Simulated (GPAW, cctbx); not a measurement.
## TaN under hydrostatic strain (PBE): the 111 structure factor

Question: how do the X-ray and electron structure factors of 111 follow the lattice constant, and does the bonding part keep its size?

TaN (Fm-3m, 8 atoms in the cube) is run at 7 fixed lattice constants; settings at the smallest: PBE, 600 eV, 12×12×12 k-points, Fermi–Dirac width 0.1 eV. All densities: GPAW, PBE, all-electron density rebuilt from PAW, static atoms, no spin–orbit coupling; “free” means superposed spherical PBE atoms. F and V are absolute values.

```
 a (Å)   d (Å)  F free (e)  F crystal (e)  ΔF (e)  V free (V)  V crystal (V)  Δρ at the bond midpoint (e/Å³)
4.2432  2.4498      227.27         225.96   -1.31      13.224         13.697                           -0.03
4.3670  2.5213      228.55         227.24   -1.32      12.401         12.862                           -0.03
4.4200  2.5519      229.08         227.76   -1.32      12.070         12.527                           -0.03
4.4775  2.5851      229.64         228.31   -1.33      11.725         12.179                           -0.02
4.5349  2.6182      230.18         228.85   -1.33      11.394         11.844                           -0.02
4.5968  2.6540      230.75         229.41   -1.34      11.051         11.498                           -0.02
```

**Problem.** Fit |V(111)| of the crystal against a and predict it at a = 4.3095 Å.

Take x = a − 4.4. Least squares by hand for |V| = A + B·x, n = 6: Σx = 0.23940, Σy = 74.6070, Σx² = 0.089010, Σxy = 2.4828. B = (nΣxy − ΣxΣy)/(nΣx² − (Σx)²) = -6.2169, A = (Σy − BΣx)/n = 12.6826. Residuals: +0.040, -0.026, -0.031, -0.022, 0.000, +0.039 V.

At x = -0.0905 the line gives 13.245 V.

A parabola through the same points has an x² coefficient of +2.2434 (r.m.s. residual 0.001, against 0.029 for the line) and gives 13.242 V.

The withheld run gives 13.240 V: the line misses by +0.005 and the parabola by +0.002 V, on a range of 2.199 V across the series. The line's close hit is chance: its residuals are curved and cross zero near this point. Its full row: a (Å) 4.3095, d (Å) 2.4881, F free (e) 227.97, F crystal (e) 226.65, ΔF (e) -1.31, V free (V) 12.774, V crystal (V) 13.240, Δρ at the bond midpoint (e/Å³) -0.03.

|V| falls by 0.275 V, or 2.2 %, for each per cent of expansion. The bonding part ΔF goes from -1.31 e at the smallest cell to -1.34 e at the largest, nearly constant. In V it is worth +3.6 to +4.0 %.

Wall times in the study that this comes from, which may hold more runs than are used here (TaN), on shared hosts:

| program | run | level | atoms | k-mesh | cutoff | hardware | runs | wall time |
| --- | --- | --- | --- | --- | --- | --- | --- | --- |
| GPAW | SCF and density | PBE | 2 | 12×12×12 | 600 eV | 4 MPI ranks of Arm Neoverse V2 | 4 | 8.4 to 9.1 s each |
| cctbx | structure factors | – | – | – | – | 1 thread of Arm Neoverse V2 | 7 | 0.24 to 0.32 s each |
| GPAW | SCF and density | PBE | 2 | 11×11×11 | 600 eV | 4 MPI ranks of Arm Neoverse V2 | 3 | 7.3 to 7.6 s each |

Each time is that of one step. Some steps read the files of earlier runs, which need not all be listed here.

[Logs are printed without paths, hosts, clocks, repeated set-up lines and the standing remarks that a program may print on its own settings, such as how far it seeks lower states.]
